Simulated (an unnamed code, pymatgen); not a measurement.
# From a powder pattern to the unit cell

The list is the powder pattern of one crystalline phase, taken with neutrons of λ = 1.1545 Å. It contains Rh, As, Ti and P.

Calculated pattern (pymatgen): kinematic powder neutron diffraction, constant wavelength, bound coherent scattering lengths of natural elements, Lorentz factor 1/(sin² θ cos θ), nuclear scattering alone, no thermal factor. In this Laue class inequivalent planes fall at the same angle; a line is named by one strong member, which may differ between radiations. Listed are all lines between 0° and 50°.

```csv
2θ (°),I
9.322,100.0
18.706,22.3
21.511,36.5
22.188,77.3
24.723,36.5
26.474,37.1
28.218,6.8
30.692,15.7
33.080,39.7
37.302,36.5
37.935,8.2
38.271,36.3
38.533,38.4
41.038,19.0
42.044,29.0
43.465,9.8
43.830,21.7
45.268,12.0
46.324,13.3
46.855,14.9
47.421,15.8
47.943,2.1
49.052,6.8
49.892,7.3
```

Q: What are the crystal system, the lattice parameters and the possible space groups?

The lines index on hexagonal axes, where 1/d² = 4(h² + hk + k²)/(3a²) + l²/c². Least squares over the listed lines gives 4/(3a²) = 0.102310 and 1/c² = 0.002202 Å⁻².

```
2θ (°)  1/d² obs     hkl  1/d² calc
 9.322   0.01982     003    0.01982
18.706   0.07926     006    0.07926
21.511   0.10452     101    0.10451
22.188   0.11111     012    0.11112
24.723   0.13754     104    0.13754
26.474   0.15735     015    0.15735
28.218   0.17833     009    0.17834
30.692   0.21019     107    0.21019
33.080   0.24322     018    0.24322
37.302   0.30693     110    0.30693
37.935   0.31705  0 0 12    0.31704
38.271   0.32248  1 0 10    0.32248
38.533   0.32674     113    0.32675
41.038   0.36872  0 1 11    0.36871
42.044   0.38619     116    0.38619
43.465   0.41145     021    0.41144
43.830   0.41805     202    0.41805
45.268   0.44447     024    0.44447
```

(The table shows the first 18 lines; the rest index alike.) Cell: a = 3.6100 Å, c = 21.3120 Å; volume 240.5 Å³.

All indices obey -h+k+l=3n, so the lattice is rhombohedrally centred (R). The space group sets no further condition on zones or rows. Absences alone leave R3, R-3, R32, R3m and R-3m; intensities must choose among them.

The lines alone don't give the cell's content. In the model, 3 formula units of TiAsPRh fill the cell, 20.0 Å³ a site, density 5.32 g/cm³.

Structure used (TiAsPRh, R3m (no. 160)):

```csv
site,atom,x,y,z
3a,Rh,2/3,1/3,0.3239
3a,As,1/3,2/3,0.0439
3a,Ti,1/3,2/3,0.1632
3a,P,2/3,1/3,0.2153
```

The structure is made up (other elements in a known structure type) and was relaxed with DFT (r2SCAN) in that symmetry; it need not be stable.

Run times and hardware (TiAsPRh), all on 4 threads of Arm Neoverse V1, shared host:

| program | run | level | atoms | k-mesh | cutoff | wall time |
| --- | --- | --- | --- | --- | --- | --- |
| pymatgen | neutron powder pattern | – | – | – | – | 1.5 s |
| unnamed code | cell relaxation | r2SCAN | 4 | 8×8×8 | 500 eV | 2.9 min |

[Logs are printed without paths, hosts, clocks, repeated set-up lines and the standing remarks that a program may print on its own settings, such as how far it seeks lower states.]

[A formula made up here can match a known compound.]
